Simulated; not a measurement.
# Charge trapping in a frame of liquid (Cs,K,Na)Cl from 1000 K (282 atoms), part 2 of 4

Aim: add and remove one electron in a frame of liquid (Cs,K,Na)Cl from 1000 K (282 atoms), with atoms held and relaxed, and read trapping energy and localisation.

Kohn-Sham DFT, LDA, PAW (set soft_2), plane waves.

The cell: 39 Cs, 34 K, 68 Na and 141 Cl. The starting topology of bonds comes from the classical model. The ion parameters were fitted for water, not for melts. Only the Γ point is sampled, in a cell whose shortest periodic width is 23 Å. The levels lack spin–orbit coupling.

So far. Step 2 (Single point at the start): The r.m.s. force at the start is 0.30 eV/Å. Step 3 (Relaxation): The relaxation converged after 63 steps, 35.7 eV below its start, with a largest force component of 0.056 eV/Å.

## Step 4: Single point at the relaxed geometry

One more single point at the end of the walk gives the fuller output and checks the residual forces.

File input.yaml:

```yaml
crystal:
  lattice:
    - [22.61973, 0.0, 0.0]
    - [0.0, 22.61973, 0.0]
    - [0.0, 0.0, 22.61973]
  atoms:
    - { symbol: Cs, position: [0.67421, 0.75064, 0.65809] }
    - { symbol: Cs, position: [0.70384, 0.39919, 0.75826] }
    - { symbol: Cs, position: [0.13397, 0.57747, 0.83704] }
    - { symbol: Cs, position: [0.77417, 0.51322, 0.35721] }
    - { symbol: Cs, position: [0.21693, 0.9257, 0.62756] }
    - { symbol: Cs, position: [0.86173, 0.64629, 0.86014] }
    [... 270 atom lines left out ...]
    - { symbol: Cl, position: [0.54147, 0.32343, 0.21951] }
    - { symbol: Cl, position: [0.52178, 0.91356, 0.71534] }
    - { symbol: Cl, position: [0.5591, 0.06278, 0.67725] }
    - { symbol: Cl, position: [0.24701, 0.03631, 0.39702] }
    - { symbol: Cl, position: [0.83482, 0.5467, 0.22506] }
    - { symbol: Cl, position: [0.24865, 0.75872, 0.22303] }
kpoints:
  mp_grid: { grid: [1, 1, 1] }
hamiltonian:
  xc: lda
scf:
  occupations: { method: gaussian, width: 0.025 }
output:
  forces: true
  stress: true
  populations: true
  dos:
    method: { smearing: { sigma: 0.15 } }
    de: 0.1
    projected: { site_lists: { Cl: [Cl], Cs: [Cs], K: [K], Na: [Na] } }
  eigenvalues: true
  write_density: true
  write_potential: true
  volumetric_format: npy
  elf: true
```

Command:

```sh
$ dft run input.yaml --threads 5 --pin off --max-ram 76800MiB --backend cuda --events-out ev --progress --plain --runs-dir out
```

Numbers of over 12 decimals in the logs are rounded to 6 here.

What it wrote:

```text
[...]
GPU FFT provider: cuFFT
GPU libraries: cuBLAS 13.8.2, cuFFT 12.4.0, cuSOLVER 12.3.4
Crystal: 282 atoms, lattice volume = 11573.434 Å³
Basis set: ecut = 420 eV, 226375 PW (Γ)
Bands: 1410, of which v1, the nominal top of the filled ones, is band 1128 counted from 1 (1127 counted from 0)
Symmetry: 1 space group operations
[...]
k-points: 1
[...]
GPU buffer pool allocated for 4096000 grid points (all kernels)
[...]
SCF iter   1: F=—  HF=-512996.812823 eV  |F-HF|=—  |Δ(HF+E_count)|=         —  Δρ=5.11e-3  dr2=2.94e0  ethr=1.77e-3  ⟨swp⟩=7.0  Hψ=5846  notcnv=0  defer=209
[...]
SCF iter   9: F=-512995.712436 eV  HF=-512995.712436 eV  |F-HF|=1.22e-7  |Δ(HF+E_count)|=   6.10e-7  Δρ=3.04e-7  dr2=2.26e-8  ethr=4.43e-12  ⟨swp⟩=25.0  Hψ=16666  notcnv=0
SCF 1 converged in 9 iterations: F = -512995.712436 eV  dr2 = 2.26e-8
[...]
WARN: The output density's exchange-correlation potential varies sharply where the density is thin. Do not read a vacuum level from v_tot or v_xc, or from such a field of the output density. On a cell that repeats whose density bears no net charge and no dipole along the vacuum's axis use v_es (v_loc + v_h of the components); [...]
SCF converged after 9 iterations
Free energy (F): -512995.712436 eV
[...]
Internal energy: -512995.712436 eV  (E = F + TS)
E sigma→0 (E₀):  -512995.712436 eV
Fermi energy:    1.291305 eV
[...]
--- Forces (eV/Å), atoms counted from 1 ---
  atom   1  Cs    -0.00614621     0.00551952    -0.00303762
  atom   2  Cs    -0.00304912    -0.00291614     0.00066673
  atom   3  Cs     0.01772251     0.01059805     0.00624624
  atom   4  Cs    -0.04713719     0.00296107    -0.01859256
  atom   5  Cs     0.00019198    -0.00377402     0.00249697
  atom   6  Cs     0.00427454     0.00355886     0.01358628
  atom   7  Cs     0.00192515    -0.00735888     0.00141985
  atom   8  Cs     0.00099334    -0.00377843     0.00198683
  atom   9  Cs     0.00521834    -0.00758829    -0.00244410
  atom  10  Cs     0.00017731    -0.00238101    -0.00253263
  atom  11  Cs    -0.00640107     0.00125850     0.00000165
  atom  12  Cs    -0.00746655     0.00820917    -0.00550250
  atom  13  Cs    -0.00467048     0.00231403     0.00112065
  atom  14  Cs    -0.00409236    -0.00442311     0.00253255
[...]
atom 281  Cl    -0.02614275     0.00526126    -0.00405473
  atom 282  Cl    -0.00373559    -0.00308343     0.00262169
  max |Σ_I F_I| component: 5.34e-5 eV/Å
--- Stress (GPa, compression-positive) ---
       -0.990083      -0.064942      -0.004755
       -0.064942      -0.896704      -0.017082
       -0.004755      -0.017082      -0.959167
  P = ⅓ Tr σ = -0.9487 GPa (-9.487 kbar)
--- Band table (eV) ---
[...]
--- Löwdin populations: 282 sites ---
  site symbol       q [e]
     0     Cs      8.1597
     1     Cs      8.1844
     2     Cs      8.1549
[...]
281     Cl      7.7385
  spilling = 0.003890 (of n_electrons = 2256.000000)
```

Elapsed: 16 s, on 1 × NVIDIA H100 80GB HBM3 with 5 threads of AMD EPYC 7R13 (Zen 3), shared host; peak memory 3.8 GiB; 27 s of CPU time.

That memory is the host's; the program planned 35.8 GiB on the GPU.

The program notes that the exchange-correlation potential is rough where the density is thin.

The run gave:

| Quantity | Value |
| --- | --- |
| free energy | -512995.7124 eV |
| free energy per atom | -1819.1337 eV/atom |
| SCF cycles | 9 |
| pressure | -0.9487 GPa |
| r.m.s. force component | 0.00786 eV/Å |
| longest force | 0.06425 eV/Å |
| Fermi energy | 1.291 eV |
| gap (highest filled to lowest empty level) | 3.726 eV |
| spilling of the projection | 0.00389 |

Löwdin charges by element and coordination (they lack the spilled electrons, 0.031 e an atom on average):

| element | coordination | atoms | mean charge (e) | spread | least | most |
| --- | --- | --- | --- | --- | --- | --- |
| Cl | all | 141 | -0.7 | 0.0182 | -0.751 | -0.655 |
| Cl | 3 | 5 | -0.716 | 0.0135 | -0.739 | -0.702 |
| Cl | 4 | 57 | -0.708 | 0.0185 | -0.751 | -0.676 |
| Cl | 5 | 68 | -0.696 | 0.0133 | -0.732 | -0.667 |
| Cl | 6 | 11 | -0.677 | 0.0143 | -0.715 | -0.655 |
| Cs | all | 39 | 0.842 | 0.0125 | 0.816 | 0.867 |
| Cs | 4 | 5 | 0.862 | 0.0052 | 0.852 | 0.867 |
| Cs | 5 | 22 | 0.843 | 0.0065 | 0.833 | 0.858 |
| Cs | 6 | 8 | 0.829 | 0.006 | 0.821 | 0.843 |
| Cs | 7 | 4 | 0.832 | 0.0166 | 0.816 | 0.859 |
| K | all | 34 | 0.777 | 0.0149 | 0.741 | 0.809 |
| K | 4 | 15 | 0.787 | 0.0113 | 0.77 | 0.809 |
| K | 5 | 15 | 0.774 | 0.0102 | 0.757 | 0.793 |
| K | 6 | 4 | 0.754 | 0.0079 | 0.741 | 0.763 |
| Na | all | 68 | 0.709 | 0.0175 | 0.673 | 0.752 |
| Na | 3 | 8 | 0.742 | 0.007 | 0.728 | 0.752 |
| Na | 4 | 42 | 0.709 | 0.0122 | 0.685 | 0.735 |
| Na | 5 | 16 | 0.697 | 0.0093 | 0.683 | 0.718 |
| Na | 6 | 2 | 0.684 | 0.0103 | 0.673 | 0.694 |

States in the cell by windows of 1 eV, zero at the Fermi level; the larger projections on atomic orbitals stand beside the total:

| from (eV) | to (eV) | total | Cl p | Cs p | Na s |
| --- | --- | --- | --- | --- | --- |
| -10 | -9 | 0.0 | 0.0 | 0.0 | 0.0 |
| -9 | -8 | 196.7 | 4.6 | 190.4 | 0.3 |
| -8 | -7 | 37.3 | 0.9 | 36.0 | 0.1 |
| -7 | -5 | 0.0 | 0.0 | 0.0 | 0.0 |
| -5 | -4 | 10.2 | 9.0 | 0.0 | 0.9 |
| -4 | -3 | 264.3 | 245.5 | 1.2 | 9.3 |
| -3 | -2 | 555.7 | 537.9 | 4.2 | 2.0 |
| -2 | -1 | 15.9 | 15.4 | 0.2 | 0.0 |
| -1 | 1 | 0.0 | 0.0 | 0.0 | 0.0 |
| 1 | 2 | 1.6 | 0.0 | 0.0 | 0.5 |
| 2 | 3 | 33.7 | 1.8 | 0.2 | 9.7 |
| 3 | 4 | 112.3 | 5.4 | 0.3 | 25.1 |
| 4 | 5 | 243.1 | 6.0 | 0.2 | 31.5 |

Between -26 and -10 eV lie 972 more states.

The stored curve holds about 2052 of the 2256 electrons; the rest, give or take the few that broadening carries across the Fermi level, lie in deeper levels below its range.

The levels nearest the highest filled one (over half full), pooled over k-points and spins:

| level less the highest filled one (eV) | occupation |
| --- | --- |
| -0.204 | 2 |
| -0.190 | 2 |
| -0.108 | 2 |
| -0.0973 | 2 |
| -0.0138 | 2 |
| 0 | 2 |
| 3.73 | 0 |
| 4.16 | 0 |
| 4.18 | 0 |
| 4.21 | 0 |
| 4.24 | 0 |
| 4.28 | 0 |

Valence density in the bc plane at fractional x = 0.113, with atoms of Cs and K and Na and Cl within 0.2 Å of it. It is the smooth field of the valence electrons, not physical close to the nuclei.

Ten steps, logarithmic in the rise over the least value, from '0' (0.0 e/Å³) to '9' (3.8 e/Å³), each cell a mean:
```
111100011356776432222467765321000000000000000
000000001245665421113467775321000000011100000
310000000011222222221233432211110123455432112
741111000000001123322111124555432246777764224
521100000000000112221101246877753234666653212
000000000000000124666421135677642122333211000
000000000101010248999732122222211245666421100
000000000000011124665433556542111246776431100
000000000000011000111134677653110112332211011
222110000000000000000112444431100000000001234
776532100000000000000000001000000111111011346
777532100000000000000000000000112456653211233
343211110000111000111111100011123577764311011
896212221124676522233432112466542344443444321
674222221247999742233332124799863111136899853
321111111123566421111111112456531100125787632
422111111000101110000000111121111000012345543
211234543211111110000112332221100000113578787
422356665334531110101245666531100000112467775
742233433224533333221245666531100000001122221
421111111011245777642112232211000000000000000
666431100001235676532110111111000000000000000
878742110001112222211000000000000000000000000
665431111123333211111122221100000000000000000
```
Columns run along b (16.0 Å, from fractional 0.00 to 0.71 of the cell), rows up along c (22.6 Å). Atoms in or near the plane, at fractional coordinates: K at (0.20, 0.39), K at (0.29, 0.72), Cl at (0.43, 0.80), Cl at (0.64, 0.25).

ELF in the bc plane at fractional x = 0.113, with atoms of Cs and K and Na and Cl within 0.2 Å of it. It is the smooth field of the valence electrons, not physical close to the nuclei.

Ten even steps from '0' (0.00) to '9' (0.91), each cell a mean:
```
0279999875200000000000000000000000369989973001
0479999974200000011110000122221001589868985200
1013454211110003678886201578888620135666422454
4200013578875116997699602799889850012220049989
1000058996799502788888400478876411588997315788
6541026888886301233321000011133311699998730011
8994001112110026899886310000364640145655310000
7521478875200048999987410000011111000000000000
0026899998730013566542000000124554310000000000
0014678876410000000000135665311222210000000124
0000012210000122332100278999862000000000013689
0000000000013678888740025676531000000000024689
2343310000013799999852000011222210000000001233
6777620156652136763224420147787643100000000003
5777410599999400003898895026777531000001343211
1222000134543100002677763001211223210026899987
0000000011110000000234556520158988984017998899
0012333210000000014799868982179723898202567664
0158999975200000002589989972026887752000014555
1027999875200000000124555420000011133420069889
7300222210000000000000000000000125788873014665
7410001122110000000000000000000012356653000246
1000000000000000000000000000000354520000002689
0013454320000000000000000000000354421344200258
```
Columns run along b (16.0 Å, from fractional 0.29 to 1.00 of the cell), rows up along c (22.6 Å). Atoms in or near the plane, at fractional coordinates: Cs at (0.79, 0.27), K at (0.97, 0.18), K at (0.97, 0.84), Na at (0.80, 0.04), Na at (0.76, 0.73), Cl at (0.43, 0.80), Cl at (0.88, 0.94), Cl at (0.64, 0.25).

Between filled and empty levels lie 3.73 eV (at Γ alone); a local or semilocal functional tends to put such gaps too low. In a disordered cell it changes from sample to sample and from frame to frame. Mean Löwdin charges: Cl -0.70, Cs +0.84, K +0.78, Na +0.71 e (they miss 0.39 % of the electrons, so they add up to more than the cell's charge).

## Step 5: An extra electron, atoms held

The electron count changes by one with the atoms held: a vertical process, on a uniform background, with spin and a narrow Fermi–Dirac smearing. Its energy against the neutral cell hangs on the program's zero of potential.

File input.yaml:

```yaml
crystal:
  lattice:
    - [22.61973, 0.0, 0.0]
    - [0.0, 22.61973, 0.0]
    - [0.0, 0.0, 22.61973]
  atoms:
    [... the 282 atom lines of step 4 ...]
total_charge: -1
kpoints:
  mp_grid: { grid: [1, 1, 1] }
hamiltonian:
  xc: lda
scf:
  occupations: { method: fermi_dirac, width: 0.01 }
  lower_state_search: "off"
output:
  forces: true
  stress: true
  populations: true
  dos:
    method: { smearing: { sigma: 0.08 } }
    de: 0.1
    projected: { site_lists: { Cl: [Cl], Cs: [Cs], K: [K], Na: [Na] } }
  eigenvalues: true
  write_density: true
  write_potential: true
  volumetric_format: npy
magnetization:
  spin_polarized: true
  initial_magnetization: 1
```

What it wrote:

```text
[...]
GPU FFT provider: cuFFT
GPU libraries: cuBLAS 13.8.2, cuFFT 12.4.0, cuSOLVER 12.3.4
Crystal: 282 atoms, lattice volume = 11573.434 Å³
Basis set: ecut = 420 eV, 226375 PW (Γ)
Bands: 1411, of which v1, the nominal top of the filled ones, is band 1129 counted from 1 (1128 counted from 0)
Symmetry: 1 space group operations
[...]
k-points: 1
[...]
Starting moments: Σ|m| = 1 μB on 282 of 282 sites
[...]
GPU buffer pool allocated for 4096000 grid points (all kernels)
[...]
SCF iter   1: F=—  HF=-513120.633496 eV  |F-HF|=—  |Δ(HF+E_count)|=         —  Δρ=2.09e-2 (↑2.07e-2 ↓2.09e-2)  dr2=2.99e2  dr2_m=2.64e-3  M=1.000 μB ∫|m|=1.003 μB  β_m=1.00  ethr=3.10e-3  ⟨swp⟩=7.0  Hψ=13046  notcnv=0  defer=490
[...]
spin=Collinear: Resta preconditioning applied to the charge; magnetization (m = ρ↑ − ρ↓) channel mixes plain (no charge-response kernel on spin).
SCF iter   2: F=—  HF=-513040.934741 eV  |F-HF|=—  |Δ(HF+E_count)|=         —  Δρ=1.15e-2 (↑1.15e-2 ↓1.15e-2)  dr2=1.08e2  dr2_m=4.29e-4  M=0.416 μB ∫|m|=0.464 μB  β_m=0.30  ethr=3.10e-3  ⟨swp⟩=2.0  Hψ=5310  notcnv=0  defer=554
[...]
SCF iter   7: F=—  HF=-512992.573826 eV  |F-HF|=—  |Δ(HF+E_count)|=   7.83e-3  Δρ=8.30e-5 (↑8.30e-5 ↓8.17e-5)  dr2=2.38e-3  dr2_m=3.52e-5  M=0.075 μB ∫|m|=0.095 μB  β_m=0.30  ethr=1.53e-6  ⟨swp⟩=3.0  Hψ=4554  notcnv=0  defer=552
[...]
spin-set hold released at iteration 7 (site moments contracting): the magnetisation degrees of freedom join the quasi-Newton model from the next iteration; the mixer history was flushed
SCF iter   8: F=—  HF=-512992.574907 eV  |F-HF|=—  |Δ(HF+E_count)|=   1.08e-3  Δρ=5.39e-5 (↑5.39e-5 ↓5.28e-5)  dr2=1.02e-3  dr2_m=1.90e-5  M=0.063 μB ∫|m|=0.079 μB  β_m=0.58  ethr=1.05e-7  ⟨swp⟩=2.0  Hψ=2272  notcnv=0  defer=552
SCF iter   9: F=—  HF=-512992.575612 eV  |F-HF|=—  |Δ(HF+E_count)|=   7.05e-4  Δρ=8.16e-6 (↑8.16e-6 ↓7.64e-6)  dr2=4.36e-5  dr2_m=1.02e-6  M=0.029 μB ∫|m|=0.035 μB  β_m=0.54  ethr=4.53e-8  ⟨swp⟩=3.0  Hψ=3572  notcnv=0  defer=552
[...]
SCF iter  14: F=-512992.571947 eV  HF=-512992.571947 eV  |F-HF|=6.54e-8  |Δ(HF+E_count)|=   3.76e-7  Δρ=2.52e-7 (↑2.52e-7 ↓2.39e-7)  dr2=5.13e-9  dr2_m=5.93e-9  M=0.003 μB ∫|m|=0.004 μB  β_m=0.68  ethr=1.00e-12  ⟨swp⟩=5.0  Hψ=13302  notcnv=0
SCF iter  15: F=-512992.571947 eV  HF=-512992.571947 eV  |F-HF|=5.24e-9  |Δ(HF+E_count)|=   1.18e-7  Δρ=8.33e-8 (↑8.29e-8 ↓8.33e-8)  dr2=1.90e-9  dr2_m=6.21e-10  M=0.001 μB ∫|m|=0.001 μB  ethr=1.00e-12  ⟨swp⟩=4.0  Hψ=13178  notcnv=0
WARN: the starting moments were not kept: the SCF closed with an absolute magnetisation of 1.1e-3 μB, where they sum to 1 μB in size (282 sites). That is at most 0.1 of that sum. Measured as dr2_m measures the in/out step, that magnetisation stands 4.5e-10 eV from none, [...]
SCF 1 converged in 15 iterations: F = -512992.571947 eV  dr2 = 1.90e-9
[...]
SCF converged after 15 iterations
Magnetization: 0.0010 μB (1128.5005 up, 1128.4995 down)
Absolute magnetization: 0.0012 μB (∫|ρ↑−ρ↓|, with the PAW one-centre terms)
[...]
Per-site moments (μB) at R_I (Å): [(2.1115693447095565e-7, 1.333463), (4.441871642131284e-7, 1.393042), (2.226288275296023e-7, 1.355194), (2.5601086512671347e-7, 1.346509), (1.88097815391773e-7, 1.373253), [...]
Free energy (F): -512992.571947 eV
[...]
Internal energy: -512992.558084 eV  (E = F + TS)
E sigma→0 (E₀):  -512992.565016 eV
Entropy (-TS):   -0.013863 eV (-0.049 meV/atom)
Fermi energy:    3.152537 eV
[...]
Σ components = -512992.571947   (vs F -512992.571947, Δ=0.00e0)
--- Forces (eV/Å), atoms counted from 1 ---
  atom   1  Cs     0.00713568     0.00767046     0.01047472
  atom   2  Cs     0.00420576    -0.00281117     0.01033789
  atom   3  Cs     0.00697091     0.02271113     0.01469398
  atom   4  Cs    -0.03447851     0.01154032    -0.02157124
[...]
atom 282  Cl     0.01089750    -0.00671138     0.00954297
  max |Σ_I F_I| component: 3.41e-5 eV/Å
--- Stress (GPa, compression-positive) ---
       -1.001648      -0.064375      -0.005230
       -0.064375      -0.910260      -0.017310
       -0.005230      -0.017310      -0.972050
  P = ⅓ Tr σ = -0.9613 GPa (-9.613 kbar)
--- Band table (eV) ---
[...]
--- Löwdin populations: 282 sites ---
  site symbol       q [e]    m [muB]
     0     Cs      8.1734     0.0000
     1     Cs      8.1924     0.0000
     2     Cs      8.1698     0.0000
[...]
281     Cl      7.7394     0.0000
  spilling = 0.003906 (of n_electrons = 2257.000000)
```

The job ended after 31 s (1 × NVIDIA H100 80GB HBM3 with 5 threads; peak memory 3.8 GiB).

That memory is the host's; the program planned 60.1 GiB on the GPU.

The program notes that starting moments were not kept.

An extra electron, atoms held: the energy stands 3.14 eV above that of the reference. An odd electron should give 1 μB; this run ended with the carrier shared between both spins.

The levels nearest the highest filled one (over half full), pooled over k-points and spins:

| level less the highest filled one (eV) | occupation |
| --- | --- |
| -3.74 | 1 |
| -3.74 | 1 |
| 0 | 0.5 |
| 0 | 0.5 |
| 0.440 | 0 |
| 0.440 | 0 |
| 0.452 | 0 |
| 0.452 | 0 |

[end of part 2 of 4]

[Logs are printed without paths, hosts, clocks, repeated set-up lines and the standing remarks that a program may print on its own settings, such as how far it seeks lower states.]

[Hosts, paths, dates, database ids (printed as entryN), source tags and the programs' standing remarks are cut or masked in the printed files.]
